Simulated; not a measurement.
# Calculated records

## Zr2CCl2 MXene bilayer (AA) in a perpendicular field

The cell holds 10 atoms: 4 Cl, 4 Zr and 2 C. Its edges and angles: a = 3.371 Å, b = 3.371 Å, c = 32.655 Å, α = 90.0°, β = 90.0°, γ = 120.0°. Regions: layer 1: Zr2CCl2 MXene, 5 atoms (2 Cl, 2 Zr and 1 C); layer 2: Zr2CCl2 MXene, 5 atoms (2 Cl, 2 Zr and 1 C). Vacuum lies along c.

```yaml
method: plane-wave DFT, PBEsol-D3(BJ), built-in PAW (and 4 further levels or steps)
program: unnamed code
settings_of_one_run: cutoff 420 eV, 18×18×1 k-mesh, smearing width 0.02585 eV, 2 layers, stack Zr2CCl2 MXene bilayer (AA)
cost: 13 runs, 12 min in all on 4 threads of Intel Xeon Platinum 8375C at 2.90GHz (Ice Lake), shared host (the runs of this entry)
notes: The program’s warnings: xc potential rough in thin density. There is no gap over 0.03 eV, with or without the field. The main runs have no spin polarisation; a magnetic state could lie lower and would change these results. The field series itself is without spin-orbit coupling. The MXene’s terminations sit over the metal atoms of its far layer; the site over carbon or nitrogen, which some compounds prefer, was not run.
gap_without_field: none
work_function_upper_face: 4.16 eV
equivalent_conductor_thickness_atoms_held: 15.9 Å
equivalent_conductor_thickness_atoms_relaxed: 16.0 Å
```

The induced dipole equals that of a perfect conductor 15.91 Å thick, while the outer atoms lie 14.66 Å apart. Letting the atoms follow the field adds 0.11 Å to the equivalent conductor thickness: the ionic part of the response.

[Logs are printed without paths, hosts, clocks, repeated set-up lines and the standing remarks that a program may print on its own settings, such as how far it seeks lower states.]

[Hosts, paths, dates, database ids (printed as entryN), source tags and the programs' standing remarks are cut or masked in the printed files.]

[Maps of the electrostatic potential energy from the program leave out the sawtooth potential of an applied field or a dipole correction, so their vacuum need not be flat; planar profiles and work functions include it.]
